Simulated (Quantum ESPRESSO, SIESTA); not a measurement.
# In-plane stress of monoclinic ZrO2 under biaxial strain, SIESTA DZP, PBEsol

Calculated with SIESTA 5.4.2: PBEsol; DZP orbitals, shift 0.01 Ry, mesh 400 Ry; k-mesh 4×4×4. The first two cell vectors are strained alike from typed lattice constants; the third vector's length and the atoms are relaxed. The geometries are those relaxed at QE, PBEsol. The typed cell isn't stress-free: at zero strain the reference's in-plane stress is -4.1 GPa, compression positive.

```
in-plane strain (%)  in-plane stress (GPa, compression positive)
                 -4                                        17.14
                 -3                                        12.35
                 -2                                         7.76
                 -1                                            ?
                  0                                       -1.224
                 +1                                       -5.307
                 +2                                       -8.932
                 +3                                       -12.54
```

**Question.** Fit a second-order form in the logarithmic strain to the rows given and interpolate to the withheld row.

Worked fit:

With u = ln[(1 + ε)/(1 + ε0)], counted from the row at ε0 = +0 % where y0 = -1.224, a second-order form y = y0 + a u + b u² makes v = (y − y0)/u a line in u.

| u | v |
| --- | --- |
| -0.0408220 | -449.856 |
| -0.0304592 | -445.645 |
| -0.0202027 | -444.693 |
| 0.00995033 | -410.338 |
| 0.0198026 | -389.241 |
| 0.0295588 | -382.830 |

With n = 6: mean u = -0.00536202, mean v = -420.434, Σ(u − ū)² = 0.0041947, Σ(u − ū)(v − v̄) = 4.2887. Slope b = 4.2887 / 0.0041947 = 1022.4; intercept a = v̄ − b ū = -414.95.

At the withheld row u = -0.01005, v = a + b u = -425.2, and y = y0 + u v.

Prediction at -1: 3.050 GPa. The run gave 2.995 GPa, so the fit is high by 0.055 GPa (1.8 % of the value).

The first-order term gives a biaxial modulus of 415 GPa at ε0. The second-order term makes up 2.4 % of v at the withheld row. Among the rows given, the largest miss of the fit is at -4, by 0.28 GPa (0.94 % of the range of the table).

Limits: The nuclei are static. The DFT runs use Fermi–Dirac occupations of width 0.01 eV, and energies are free energies.

Measured cost of this study's runs, whether or not they are used above (PBEsol, ZrO2, 12 atoms, k-mesh 4×4×4), all on 2 MPI ranks of Intel Xeon at 2.80GHz (Skylake/Cascade Lake), shared host:

| program | run | basis | runs | wall time |
| --- | --- | --- | --- | --- |
| Quantum ESPRESSO's pw.x | cell relaxation | – | 8 | 8.7 to 25 min each |
| Quantum ESPRESSO's pw.x | SCF | – | 1 | 2.1 min |

[Logs are printed without paths, hosts, clocks, repeated set-up lines and the standing remarks that a program may print on its own settings, such as how far it seeks lower states.]

[Hosts, paths, dates, database ids (printed as entryN), source tags and the programs' standing remarks are cut or masked in the printed files.]

[This study's Quantum ESPRESSO runs used version 7.5.]
